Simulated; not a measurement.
# linear Ta chain: one chain at several levels of theory

Wanted: the relaxed geometry and the open channels of the linear Ta chain, by several methods.

Calculated with an electronic-structure code; DFT PBE, plane waves, PAW; relaxation of a chain's period, in the first sound run; inputs show where later runs differ.

**1. The starting structure**

The cell holds 1 atom: 1 Ta. Its edges and angles: a = 7.500 Å, b = 7.500 Å, c = 3.162 Å, α = 90.0°, β = 90.0°, γ = 90.0°. Vacuum lies along a and b. The structure's axis is c.

**2. The relaxed wire, level PBE, cutoff 420 eV**

Band widths follow the bond lengths, so the chain is relaxed first. The atoms and the third cell vector are free; the box across stays fixed as vacuum. Moments are seeded so that a magnetic state can form if it lies lower. A Fermi-Dirac smearing is set since the result may be a metal. The pressure printed is a third of the stress's trace over the whole box, vacuum included; only the stress along the axis is relaxed.

input.yaml reads:

```yaml
crystal:
  lattice:
    - [7.5, 0.0, 0.0]
    - [0.0, 7.5, 0.0]
    - [0.0, 0.0, 3.162]
  atoms:
    - { symbol: Ta, position: [0.5, 0.5, 0.0], spin: 2.0 }
magnetization:
  spin_polarized: true
kpoints:
  mp_grid: { grid: [1, 1, 26] }
scf:
  occupations: { method: fermi_dirac, width: 0.05 }
hamiltonian:
  xc: pbe
relax:
  cell: { fix: [a, b, alpha, beta, gamma] }
  max_steps: 60
```

Launch:

```console
> dft run input.yaml --threads 4 --pin off --max-ram 8192MiB --backend cpu --events-out ev --progress --plain --runs-dir out
```

Numbers of over 12 decimals in the logs are rounded to 6 here.

The program printed:

```text
Engine: dft, aarch64-unknown-linux-gnu
Pseudopotentials: kind: paw
Pseudopotential: Ta, paw, valence charge 13, recommended cutoff 420 eV (normal), Ta.paw
Functional definition: PBE
  parameter kappa = 0.804
  parameter beta = 0.066725
  exchange = pbe_x(kappa = kappa, mu = beta*pi^2/3)
  correlation = pbe_c(beta = beta)
Crystal: 1 atoms, lattice volume = 177.862 Å³
Basis set: ecut = 420 eV, 3507 PW (Γ), exchange–correlation on 108×108×48 points (8 copies of the dense FFT grid, shifted against one another)
Bands: 12, of which v1, the nominal top of the filled ones, is band 7 counted from 1 (6 counted from 0)
Symmetry: 16 space group operations
Space group: P4/mmm (ITA 123), of the structure as read, at distance tolerance 5.6e-5 Å
Magnetic group: BNS 123.339 (UNI 999), of the structure as read, at distance tolerance 5.6e-5 Å
k-points: 14 of 26
Non-local potential: Ta, projectors of the file, l = 0: 3, l = 1: 2, l = 2: 2, l = 3: 1
PAW form: soft (Blöchl's): semilocal exchange-correlation on the pseudo side does not see the compensation charge
PAW one-centre angular grid: Ta, 590 points (default); XC on 64 Gauss nodes
Initial density: superposition of atomic densities (neutral atoms: chi_scale 0, normalization atom)
Starting moments: Σ|m| = 2 μB on 1 of 1 site
Initial wavefunctions: pseudopotential atomic-orbital guess
Functional: x = pbe(κ = 0.804, μ = 0.219515), c = pbe(β = 0.066725)
SCF iter   1: F=—  HF=-9925.760650 eV  |F-HF|=—  |Δ(HF+E_count)|=         —  Δρ=8.31e-3 (↑5.11e-3 ↓8.31e-3)  dr2=4.31e-1  dr2_m=2.22e-2  M=2.386 μB ∫|m|=2.386 μB  β_m=0.30  ethr=3.10e-3  ⟨swp⟩=5.4  Hψ=1782  notcnv=0
Mixer restart at iter 1: flushing history
preconditioner: auto → LDOS  [metal: Δε(μ)=0.030 eV  Ē_g=3.083 eV  σ=0.050 eV  W_gap=0.15  n_scr=12 (ndim 8)  ℏωp=6.2 eV  f_vac=0.576  D(μ)=5.28/eV (n_scr^D=38)]
spin=Collinear: LDOS preconditioning applied to the charge; magnetization (m = ρ↑ − ρ↓) channel mixes plain (no charge-response kernel on spin).
SCF iter   2: F=—  HF=-9925.756014 eV  |F-HF|=—  |Δ(HF+E_count)|=   4.64e-3  Δρ=6.27e-3 (↑3.86e-3 ↓6.27e-3)  dr2=2.18e-1  dr2_m=1.82e-2  M=2.487 μB ∫|m|=2.487 μB  β_m=0.62  ethr=3.10e-3  ⟨swp⟩=1.4  Hψ=581  notcnv=0
SCF iter   3: F=—  HF=-9925.908426 eV  |F-HF|=—  |Δ(HF+E_count)|=         —  Δρ=9.58e-3 (↑9.58e-3 ↓9.04e-3)  dr2=6.07e-2  dr2_m=1.17e-1  M=3.514 μB ∫|m|=3.514 μB  β_m=0.62  ethr=1.67e-3  ⟨swp⟩=2.2  Hψ=554  notcnv=0  defer=4
Mixer restart at iter 3: flushing history
SCF iter   4: F=—  HF=-9925.952567 eV  |F-HF|=—  |Δ(HF+E_count)|=   4.41e-2  Δρ=4.83e-3 (↑4.83e-3 ↓3.95e-3)  dr2=1.98e-2  dr2_m=2.70e-2  M=3.644 μB ∫|m|=3.644 μB  β_m=0.81  ethr=4.67e-4  ⟨swp⟩=2.5  Hψ=669  notcnv=0  defer=4
SCF iter   5: F=—  HF=-9925.982927 eV  |F-HF|=—  |Δ(HF+E_count)|=   3.04e-2  Δρ=9.15e-4 (↑9.15e-4 ↓6.07e-4)  dr2=9.32e-4  dr2_m=7.00e-4  M=3.692 μB ∫|m|=3.692 μB  β_m=0.80  ethr=1.52e-4  ⟨swp⟩=3.0  Hψ=660  notcnv=0  defer=4
SCF iter   6: F=—  HF=-9925.983820 eV  |F-HF|=—  |Δ(HF+E_count)|=   8.94e-4  Δρ=2.38e-4 (↑2.38e-4 ↓2.36e-4)  dr2=2.20e-4  dr2_m=6.44e-5  M=3.692 μB ∫|m|=3.692 μB  β_m=0.90  ethr=7.17e-6  ⟨swp⟩=2.7  Hψ=650  notcnv=0  defer=5
SCF iter   7: F=—  HF=-9925.984236 eV  |F-HF|=—  |Δ(HF+E_count)|=   4.16e-4  Δρ=8.75e-5 (↑8.75e-5 ↓5.55e-5)  dr2=2.09e-5  dr2_m=5.39e-6  M=3.692 μB ∫|m|=3.692 μB  β_m=0.91  ethr=1.70e-6  ⟨swp⟩=2.4  Hψ=533  notcnv=0  defer=6
SCF iter   8: F=—  HF=-9925.984266 eV  |F-HF|=—  |Δ(HF+E_count)|=   2.98e-5  Δρ=1.20e-5 (↑1.20e-5 ↓8.38e-6)  dr2=2.64e-7  dr2_m=1.27e-7  M=3.693 μB ∫|m|=3.693 μB  β_m=0.96  ethr=1.60e-7  ⟨swp⟩=2.3  Hψ=506  notcnv=0  defer=6
SCF iter   9: F=—  HF=-9925.984267 eV  |F-HF|=—  |Δ(HF+E_count)|=   1.03e-6  Δρ=1.83e-6 (↑1.71e-6 ↓1.83e-6)  dr2=4.28e-9  dr2_m=2.58e-9  M=3.693 μB ∫|m|=3.693 μB  β_m=0.98  ethr=2.03e-9  ⟨swp⟩=2.7  Hψ=573  notcnv=0  defer=6
SCF iter  10: F=-9925.984267 eV  HF=-9925.984267 eV  |F-HF|=1.03e-9  |Δ(HF+E_count)|=   5.91e-8  Δρ=7.54e-7 (↑7.54e-7 ↓4.14e-7)  dr2=3.87e-10  dr2_m=4.86e-10  M=3.693 μB ∫|m|=3.693 μB  ethr=3.29e-11  ⟨swp⟩=1.4  Hψ=1035  notcnv=0
SCF 1 converged in 10 iterations: F = -9925.984267 eV  dr2 = 3.87e-10
  greatest PAW one-centre occupation: 0.999 electrons in one spin orbital (limit 2), on the Ta atom at site 0 (counted from 0), in its partial waves of l = 0
relax step   1: F+E_penalty+E_count = -9925.98426687 eV  Δ(F+E_penalty+E_count) = +0.000e0 eV  max|allowed force component| = 0.000e0 eV/Å  Δτ_max = 0.0000 Å  P = -1.387 GPa  Ω = 177.862 Å³  fix = [a, b, alpha, beta, gamma]  reactions: a -0.205, b -0.205 GPa  (10 SCF iters, dr2 threshold 1.00e-7 eV, accepted)
Crystal: 1 atoms, lattice volume = 169.192 Å³
Basis set: ecut = 420 eV, 3315 PW (Γ), exchange–correlation on 108×108×48 points (8 copies of the dense FFT grid, shifted against one another)
Initial density: handed on by an earlier stage of this run
Starting moments: Σ|m| = 2 μB on 1 of 1 site; this step starts from the density that it was given
Initial wavefunctions: those handed on with the density
iter 1 solved again at ethr=1.15e-4 eV; its pass at ethr=3.10e-3 eV (dr2=1.50e-2 eV) is discarded
SCF iter   1: F=—  HF=-9926.164573 eV  |F-HF|=—  |Δ(HF+E_count)|=         —  Δρ=2.66e-3 (↑2.66e-3 ↓2.30e-3)  dr2=1.53e-2  dr2_m=7.14e-3  M=3.522 μB ∫|m|=3.522 μB  β_m=0.30  ethr=1.15e-4  ⟨swp⟩=1.0  Hψ=2445  notcnv=0
preconditioner: auto → LDOS  [metal: Δε(μ)=0.059 eV  Ē_g=3.639 eV  σ=0.050 eV  W_gap=0.27  n_scr=12 (ndim 8)  ℏωp=6.4 eV  f_vac=0.590  D(μ)=3.54/eV (n_scr^D=20)]
spin=Collinear: LDOS preconditioning applied to the charge; magnetization (m = ρ↑ − ρ↓) channel mixes plain (no charge-response kernel on spin).
SCF iter   2: F=—  HF=-9926.162776 eV  |F-HF|=—  |Δ(HF+E_count)|=   1.80e-3  Δρ=1.68e-3 (↑1.68e-3 ↓1.28e-3)  dr2=5.73e-3  dr2_m=2.60e-3  M=3.555 μB ∫|m|=3.555 μB  β_m=0.51  ethr=1.15e-4  ⟨swp⟩=1.5  Hψ=423  notcnv=0
SCF iter   3: F=—  HF=-9926.162562 eV  |F-HF|=—  |Δ(HF+E_count)|=   2.14e-4  Δρ=4.55e-4 (↑4.55e-4 ↓3.85e-4)  dr2=2.51e-4  dr2_m=1.65e-4  M=3.617 μB ∫|m|=3.617 μB  β_m=0.76  ethr=4.41e-5  ⟨swp⟩=2.1  Hψ=507  notcnv=0
SCF iter   4: F=—  HF=-9926.163900 eV  |F-HF|=—  |Δ(HF+E_count)|=   1.34e-3  Δρ=1.52e-4 (↑1.52e-4 ↓1.42e-4)  dr2=2.28e-5  dr2_m=2.63e-5  M=3.641 μB ∫|m|=3.641 μB  β_m=0.88  ethr=1.93e-6  ⟨swp⟩=2.1  Hψ=595  notcnv=0
SCF iter   5: F=—  HF=-9926.163968 eV  |F-HF|=—  |Δ(HF+E_count)|=   6.84e-5  Δρ=3.66e-5 (↑3.66e-5 ↓2.82e-5)  dr2=4.30e-6  dr2_m=7.19e-7  M=3.649 μB ∫|m|=3.649 μB  β_m=0.91  ethr=1.75e-7  ⟨swp⟩=2.5  Hψ=543  notcnv=0
[...]
SCF iter   8: F=—  HF=-9926.426593 eV  |F-HF|=—  |Δ(HF+E_count)|=   5.89e-6  Δρ=1.36e-5 (↑1.12e-5 ↓1.36e-5)  dr2=2.52e-7  dr2_m=1.78e-7  M=2.075 μB ∫|m|=2.075 μB  β_m=0.99  ethr=3.40e-8  ⟨swp⟩=2.0  Hψ=592  notcnv=0  defer=1
iter 9 did not close the SCF: its close was put off for a magnetic moment that had not settled (scf_convergence_deferred on its scf_iter line)
SCF iter   9: F=-9926.426594 eV  HF=-9926.426594 eV  |F-HF|=2.60e-10  |Δ(HF+E_count)|=   4.80e-7  Δρ=2.44e-6 (↑1.53e-6 ↓2.44e-6)  dr2=1.10e-8  dr2_m=2.94e-9  M=2.077 μB ∫|m|=2.077 μB  β_m=1.00  ethr=7.69e-10  ⟨swp⟩=3.0  Hψ=1253  notcnv=0
SCF iter  10: F=-9926.426594 eV  HF=-9926.426594 eV  |F-HF|=1.45e-9  |Δ(HF+E_count)|=   1.47e-8  Δρ=7.82e-7 (↑7.82e-7 ↓3.37e-7)  dr2=9.31e-10  dr2_m=3.09e-10  M=2.077 μB ∫|m|=2.077 μB  ethr=8.44e-11  ⟨swp⟩=1.9  Hψ=1086  notcnv=0
SCF 3 converged in 10 iterations: F = -9926.426594 eV  dr2 = 9.31e-10
relax step   3: F+E_penalty+E_count = -9926.42659354 eV  Δ(F+E_penalty+E_count) = -2.626e-1 eV  max|allowed force component| = 0.000e0 eV/Å  Δτ_max = 0.0000 Å  P = -2.116 GPa  Ω = 160.521 Å³  energy of the carried Pulay correction = +5.181e-4 eV  fix = [a, b, alpha, beta, gamma]  reactions: a -0.232, b -0.232 GPa  (10 SCF iters, dr2 threshold 1.00e-7 eV, accepted)
[...]
relax step   4: F+E_penalty+E_count = -9926.77628221 eV  Δ(F+E_penalty+E_count) = -3.497e-1 eV  max|allowed force component| = 0.000e0 eV/Å  Δτ_max = 0.0000 Å  P = -2.212 GPa  Ω = 151.850 Å³  energy of the carried Pulay correction = +7.978e-4 eV  fix = [a, b, alpha, beta, gamma]  reactions: a -0.275, b -0.275 GPa  (8 SCF iters, dr2 threshold 1.00e-7 eV, accepted)
[...]
relax step   5: F+E_penalty+E_count = -9927.05178889 eV  Δ(F+E_penalty+E_count) = -2.755e-1 eV  max|allowed force component| = 0.000e0 eV/Å  Δτ_max = 0.0000 Å  P = -1.420 GPa  Ω = 143.179 Å³  energy of the carried Pulay correction = +1.093e-3 eV  fix = [a, b, alpha, beta, gamma]  reactions: a -0.286, b -0.286 GPa  (9 SCF iters, dr2 threshold 1.00e-7 eV, accepted)
[...]
relax step   6: F+E_penalty+E_count = -9927.12878056 eV  Δ(F+E_penalty+E_count) = -7.699e-2 eV  max|allowed force component| = 0.000e0 eV/Å  Δτ_max = 0.0000 Å  P = +0.254 GPa  Ω = 134.509 Å³  energy of the carried Pulay correction = +1.404e-3 eV  fix = [a, b, alpha, beta, gamma]  reactions: a -0.289, b -0.289 GPa  (7 SCF iters, dr2 threshold 1.00e-7 eV, accepted)
[...]
relax step   7: F+E_penalty+E_count = -9927.13658422 eV  Δ(F+E_penalty+E_count) = -7.804e-3 eV  max|allowed force component| = 0.000e0 eV/Å  Δτ_max = 0.0000 Å  P = -0.175 GPa  Ω = 136.329 Å³  energy of the carried Pulay correction = +1.337e-3 eV  fix = [a, b, alpha, beta, gamma]  reactions: a -0.287, b -0.287 GPa  (7 SCF iters, dr2 threshold 1.00e-7 eV, accepted)
Basis set: ecut = 420 eV, 2633 PW (Γ), exchange–correlation on 108×108×36 points (8 copies of the dense FFT grid, shifted against one another)
Initial wavefunctions: pseudopotential atomic-orbital guess (no wavefunctions were taken with the density)
iter 1 solved again at ethr=1.01e-7 eV; its pass at ethr=3.10e-3 eV (dr2=1.31e-5 eV) is discarded
SCF iter   1: F=—  HF=-9927.136186 eV  |F-HF|=—  |Δ(HF+E_count)|=         —  Δρ=2.38e-5 (↑2.38e-5 ↓2.05e-5)  dr2=2.77e-7  dr2_m=1.56e-8  M=1.141 μB ∫|m|=1.141 μB  β_m=0.65  ethr=1.01e-7  ⟨swp⟩=3.8  Hψ=3063  notcnv=0
preconditioner: auto → none  [insulator: Δε(μ)=0.145 eV  Ē_g=4.506 eV  σ=0.050 eV  W_gap=0.55  n_scr=12 (ndim 8)  ℏωp=7.1 eV  f_vac=0.590  D(μ)=1.81/eV (n_scr^D=8)  ε∞_Penn≈3.5]
SCF iter   2: F=—  HF=-9927.136186 eV  |F-HF|=—  |Δ(HF+E_count)|=   4.21e-8  Δρ=8.28e-6 (↑8.28e-6 ↓7.07e-6)  dr2=3.10e-8  dr2_m=2.07e-9  M=1.141 μB ∫|m|=1.141 μB  β_m=0.63  ethr=2.13e-9  ⟨swp⟩=2.9  Hψ=515  notcnv=0
SCF iter   3: F=—  HF=-9927.136186 eV  |F-HF|=—  |Δ(HF+E_count)|=   1.30e-7  Δρ=6.53e-7 (↑6.53e-7 ↓5.50e-7)  dr2=2.94e-10  dr2_m=2.29e-11  M=1.141 μB ∫|m|=1.141 μB  β_m=0.62  ethr=2.39e-10  ⟨swp⟩=2.2  Hψ=468  notcnv=0
SCF iter   4: F=—  HF=-9927.136186 eV  |F-HF|=—  |Δ(HF+E_count)|=  2.46e-10  Δρ=1.74e-7 (↑1.74e-7 ↓1.50e-7)  dr2=4.14e-11  dr2_m=5.58e-12  M=1.141 μB ∫|m|=1.141 μB  β_m=0.74  ethr=2.26e-12  ⟨swp⟩=2.2  Hψ=506  notcnv=0
SCF iter   5: F=—  HF=-9927.136186 eV  |F-HF|=—  |Δ(HF+E_count)|=  2.51e-10  Δρ=4.82e-8 (↑4.82e-8 ↓2.95e-8)  dr2=2.08e-12  dr2_m=1.35e-12  M=1.141 μB ∫|m|=1.141 μB  β_m=0.82  ethr=1.00e-12  ⟨swp⟩=2.2  Hψ=428  notcnv=0
SCF iter   6: F=-9927.136186 eV  HF=-9927.136186 eV  |F-HF|=7.28e-12  |Δ(HF+E_count)|=  3.82e-11  Δρ=3.15e-8 (↑3.15e-8 ↓1.33e-8)  dr2=3.02e-12  dr2_m=4.21e-13  M=1.141 μB ∫|m|=1.141 μB  ethr=1.00e-12  ⟨swp⟩=4.1  Hψ=1240  notcnv=0
SCF 8 converged in 6 iterations: F = -9927.136186 eV  dr2 = 3.02e-12
relax step   8: F+E_penalty+E_count = -9927.13618612 eV  Δ(F+E_penalty+E_count) = +3.981e-4 eV  max|allowed force component| = 0.000e0 eV/Å  Δτ_max = 0.0000 Å  P = -0.178 GPa  Ω = 136.329 Å³  fix = [a, b, alpha, beta, gamma]  reactions: a -0.289, b -0.289 GPa  stress off target by 4.25e-2 GPa on what of the cell is left free  SCF on the basis re-selected at this cell (its energy is not comparable with the rows above)  (6 SCF iters)
basis re-selected at this cell: Δ(F+E_penalty+E_count) = +3.981e-4 eV, ΔP = -0.003 GPa vs the last step (what re-selecting the basis moved, of the pressure what is left beyond the Pulay correction that the steps carried, after the strain that the cell walked since its last selection, with what the two solves' SCF thresholds leave and, on support functions, any second-order correction that the steps lacked; it is no measure of the basis error at this ecutwfc). The dense FFT grid was sized anew with the basis: this SCF ran on 54×54×18 points, the steps before it on 54×54×24, so part of this shift can come from that change (see relax.cell in the input reference). [rest of the remark cut]
SCF converged after 6 iterations
Magnetization: 1.1412 μB (7.0706 up, 5.9294 down)
Absolute magnetization: 1.1413 μB (∫|ρ↑−ρ↓|, with the PAW one-centre terms)
Spin contamination: 0.0019 ħ² per cell (⟨S²⟩ above its minimum at these occupations)
Per-site moments (μB) at R_I (Å): [(0.487218, 0.999746)]
Free energy (F): -9927.136186 eV
Harris-Foulkes:  -9927.136186 eV  (|F-HF|=7.28e-12)
Internal energy: -9927.120313 eV  (E = F + TS)
E sigma→0 (E₀):  -9927.128250 eV
Entropy (-TS):   -0.015873 eV (-15.873 meV/atom)
Fermi energy:    -0.842350 eV
--- Per-component energies (eV) ---
  E_band       = -361.044198
  E_kinetic    = 363.417724
  E_local      = -2366.705871  (includes V_loc(G=0)·N_el)
  E_nonlocal   = 17.154312
  E_hartree    = 968.063960
  E_xc         = -214.317450
  E_vxc        = -198.446754  (∫ρ·V_xc dr)
  E_paw        = -8396.692600  (= ΣΔE_a)
  E_vpaw       = -112.591781  (= ΣTr[D̂ρ^β])
  E_aug_tail   = 0.000158  (compensation charges beyond the density's cutoff)
  E_ewald      = -298.040546
  E_smearing   = -0.015873  (= −TS)
  E_closure    = -0.000000  (closes the sum)
  Σ components = -9927.136186   (vs F -9927.136186, Δ=0.00e0)
--- Forces (eV/Å), atoms counted from 1 ---
  atom   1  Ta     0.00000000     0.00000000     0.00000000
  max |Σ_I F_I| component: 1.01e-28 eV/Å
--- Stress (GPa, compression-positive) ---
       -0.288971       0.000000       0.000000
        0.000000      -0.288971       0.000000
        0.000000       0.000000       0.042456
  P = ⅓ Tr σ = -0.1785 GPa (-1.785 kbar)
--- Relaxed structure (7 steps of the walk, 7 accepted, 1 SCFs on fresh bases) ---
  F+E_penalty+E_count = -9927.13618612 eV   max|allowed force component| = 0.000e0 eV/Å   (the final SCF, on the basis selected at the relaxed cell)
  cell:  # Å, volume = 136.3290 Å³
    - [7.5, 0.0, 0.0]
    - [0.0, 7.5, 0.0]
    - [0.0, 0.0, 2.423627]
  atoms:
    - { symbol: Ta, position: [0.5, 0.5, 0.0] }
```

Wall time 9 s (4 threads of Arm Neoverse V2, shared host); peak memory 0.42 GiB; 32 s of CPU time.

The steps of the relaxation:

```
step  energy less that of the first step (eV)  largest force component (eV/Å)  pressure (GPa)  volume (Å³)
   1                                   0.0000                          0.0000           -1.39       177.86
   2                                  -0.1797                          0.0000           -1.09       169.19
   3                                  -0.4423                          0.0000           -2.12       160.52
   4                                  -0.7920                          0.0000           -2.21       151.85
   5                                  -1.0675                          0.0000           -1.42       143.18
   6                                  -1.1445                          0.0000            0.25       134.51
   7                                  -1.1523                          0.0000           -0.18       136.33
  8*                                  -1.1519                          0.0000           -0.18       136.33
```

Relaxation steps marked * repeat the geometry before them on a plane-wave basis chosen anew for their cell, so energy and pressure can jump there.

```
cell as run  before  after   change
      c (Å)   3.162  2.424  -23.4 %
```

Final coordinates:

```cif
data_structure
_symmetry_space_group_name_H-M 'P 1'
_symmetry_Int_Tables_number 1
_cell_length_a 7.5000
_cell_length_b 7.5000
_cell_length_c 2.4236
_cell_angle_alpha 90.000
_cell_angle_beta 90.000
_cell_angle_gamma 90.000
_cell_volume 136.33
loop_
_atom_site_label
_atom_site_type_symbol
_atom_site_fract_x
_atom_site_fract_y
_atom_site_fract_z
_atom_site_occupancy
Ta1 Ta 0.50000 0.50000 0.00000 1
```

Numbers from this step:

- energy at zero smearing: -9927.1282 eV
- total moment: 1.141 μB
- absolute moment: 1.141 μB
- cell length along the wire: 2.424 Å

Site moment by atom:

```
atom  site moment (μB)
 Ta1             0.487
```

The cell's length comes to 2.424 Å with an absolute moment of 1.14 μB a cell. That is -23 % against the start, more than a small adjustment.

The cell shrank by 23.4 % in its periodic edges.

(Part 1 of 4 ends here.)

[Logs are printed without paths, hosts, clocks, repeated set-up lines and the standing remarks that a program may print on its own settings, such as how far it seeks lower states.]

[Hosts, paths, dates, database ids (printed as entryN), source tags and the programs' standing remarks are cut or masked in the printed files.]
